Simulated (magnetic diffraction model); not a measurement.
## Solving a magnetic structure from powder neutron data: Dy4Ir6Pb6W

Space group Im-3m (no. 229), a = 9.1510 Å.

| site | atom | x | y | z |
| --- | --- | --- | --- | --- |
| 12e | Pb | 0.6863 | 0 | 0 |
| 12d | Ir | 1/4 | 0 | 1/2 |
| 2a | W | 0 | 0 | 0 |
| 8c | Dy | 1/4 | 1/4 | 1/4 |

The compound is invented for this exercise: a known structure type with other elements, its cell scaled to their sizes and not relaxed.

Only Dy is taken to order (form factors of Dy3+); orders and moment sizes are assumed, and not adapted to the symmetry. Radiation: neutrons of λ = 2.36 Å (absorption by Dy and Ir left out), 5° to 85°; isotropic B of 0.33 Å² (Pb), 0.29 Å² (Ir), 0.29 Å² (W) and 0.34 Å² (Dy). Simulated constant-wavelength pattern: nuclear and magnetic terms add, the magnetic one as |2.695 fm × Σ f S⊥ exp(2πi Q·r) exp(−B s²)|², summed over all Q at one angle with the factor 1/(sin²θ cos θ). For collinear order S is the moment m, which repeats by lattice and centring translations R with the sign exp(−2πi k·R). Free-ion form factors, Sears's scattering lengths of 1992, no absorption; a label names one of the reflections at its angle. The strongest nuclear line in the range is 100, and lines under 0.2 are left out.

Above the ordering temperature:

```
2θ (°)    index      I
 21.01  (1 1 0)    4.5
 29.89  (2 0 0)    2.2
 42.78  (2 2 0)   15.2
 48.13  (3 1 0)    2.1
 53.06  (2 2 2)  100.0
 57.70  (3 2 1)   10.3
 62.10  (4 0 0)   63.7
 66.33  (4 1 1)   13.1
 70.43  (4 2 0)    9.3
 74.43  (3 3 2)   15.2
 78.35  (4 2 2)    3.7
 82.22  (5 1 0)    3.4
```

Below it (cell unchanged):

| 2θ (°) | I |
| --- | --- |
| 10.46 | 28.3 |
| 18.17 | 14.4 |
| 21.01 | 4.5 |
| 23.53 | 10.9 |
| 27.92 | 13.8 |
| 29.89 | 2.2 |
| 31.75 | 7.0 |
| 35.20 | 4.4 |
| 38.39 | 10.0 |
| 41.36 | 6.3 |
| 42.78 | 15.2 |
| 44.16 | 5.3 |
| 46.84 | 6.5 |
| 48.13 | 2.1 |
| 49.40 | 3.9 |
| 51.86 | 3.0 |
| 53.06 | 100.0 |
| 54.25 | 6.0 |
| 56.56 | 6.1 |
| 57.70 | 10.3 |
| 58.81 | 1.5 |
| 61.02 | 5.0 |
| 62.10 | 63.7 |
| 63.17 | 4.4 |
| 65.29 | 2.0 |
| 66.33 | 13.1 |
| 67.37 | 4.8 |
| 69.42 | 2.0 |
| 70.43 | 9.3 |
| 71.44 | 1.7 |
| 73.44 | 4.2 |
| 74.43 | 15.2 |
| 75.42 | 3.8 |
| 77.38 | 3.1 |
| 78.35 | 3.7 |
| 79.32 | 3.1 |
(The table stops after 36 lines; 3 more lie at higher angle.)

**Question.** Check that the new lines index with k = (1/2 1/2 1), then choose among these models:
A. collinear moments along [010], 8.1 μB on Dy; signs + at (1/4, 1/4, 1/4), − at (3/4, 1/4, 1/4), + at (1/4, 3/4, 1/4), − at (1/4, 1/4, 3/4)
B. collinear moments along [101], 8.1 μB on Dy; signs + at (1/4, 1/4, 1/4), + at (3/4, 1/4, 1/4), + at (1/4, 3/4, 1/4), + at (1/4, 1/4, 3/4)
C. collinear moments along [010], 8.1 μB on Dy; signs + at (1/4, 1/4, 1/4), + at (3/4, 1/4, 1/4), + at (1/4, 3/4, 1/4), + at (1/4, 1/4, 3/4)
D. collinear moments along [101], 8.1 μB on Dy; signs + at (1/4, 1/4, 1/4), − at (3/4, 1/4, 1/4), + at (1/4, 3/4, 1/4), − at (1/4, 1/4, 3/4)

The new lines index as (1/2 -1/2 0) at 10.46°, (1/2 1/2 1) at 18.17°, (3/2 1/2 0) at 23.53° and (3/2 -1/2 1) at 27.92°, that is as H ± k with k = (1/2 1/2 1), one of 6 inequivalent arms of its star (k and −k counted as one), which a powder can't tell apart. Half indices mean that the moments reverse under translations with k·R a half-integer, and the magnetic cell has twice the primitive volume.

Magnetic intensity, observed (below minus above) and for each model:

| 2θ (°) | index | observed | A | B | C | D |
| --- | --- | --- | --- | --- | --- | --- |
| 10.46 | (1/2 -1/2 0) | 28.3 | 18.9 | 28.3 | 18.9 | 28.3 |
| 18.17 | (1/2 1/2 1) | 14.4 | 20.6 | 14.4 | 20.6 | 14.4 |
| 23.53 | (3/2 1/2 0) | 10.9 | 7.2 | 10.9 | 7.2 | 10.9 |
| 31.75 | (3/2 -3/2 0) | 7.0 | 9.2 | 7.0 | 9.2 | 7.0 |
| 38.39 | (3/2 1/2 2) | 10.0 | 10.9 | 10.0 | 10.9 | 10.0 |
| 41.36 | (5/2 1/2 1) | 6.3 | 5.0 | 6.3 | 5.0 | 6.3 |
| 51.86 | (3/2 -1/2 3) | 3.0 | 4.8 | 3.0 | 4.8 | 3.0 |
| 54.25 | (7/2 1/2 0) | 6.0 | 5.0 | 6.0 | 5.0 | 6.0 |

Models B and D match alike on every line, so these data can't choose among them (such ties are often domains of one structure).

The structure used: k = (1/2 1/2 1), collinear moments along [101], 8.1 μB on Dy; signs + at (1/4, 1/4, 1/4), − at (3/4, 1/4, 1/4), + at (1/4, 3/4, 1/4), − at (1/4, 1/4, 3/4).

[Logs are printed without paths, hosts, clocks, repeated set-up lines and the standing remarks that a program may print on its own settings, such as how far it seeks lower states.]
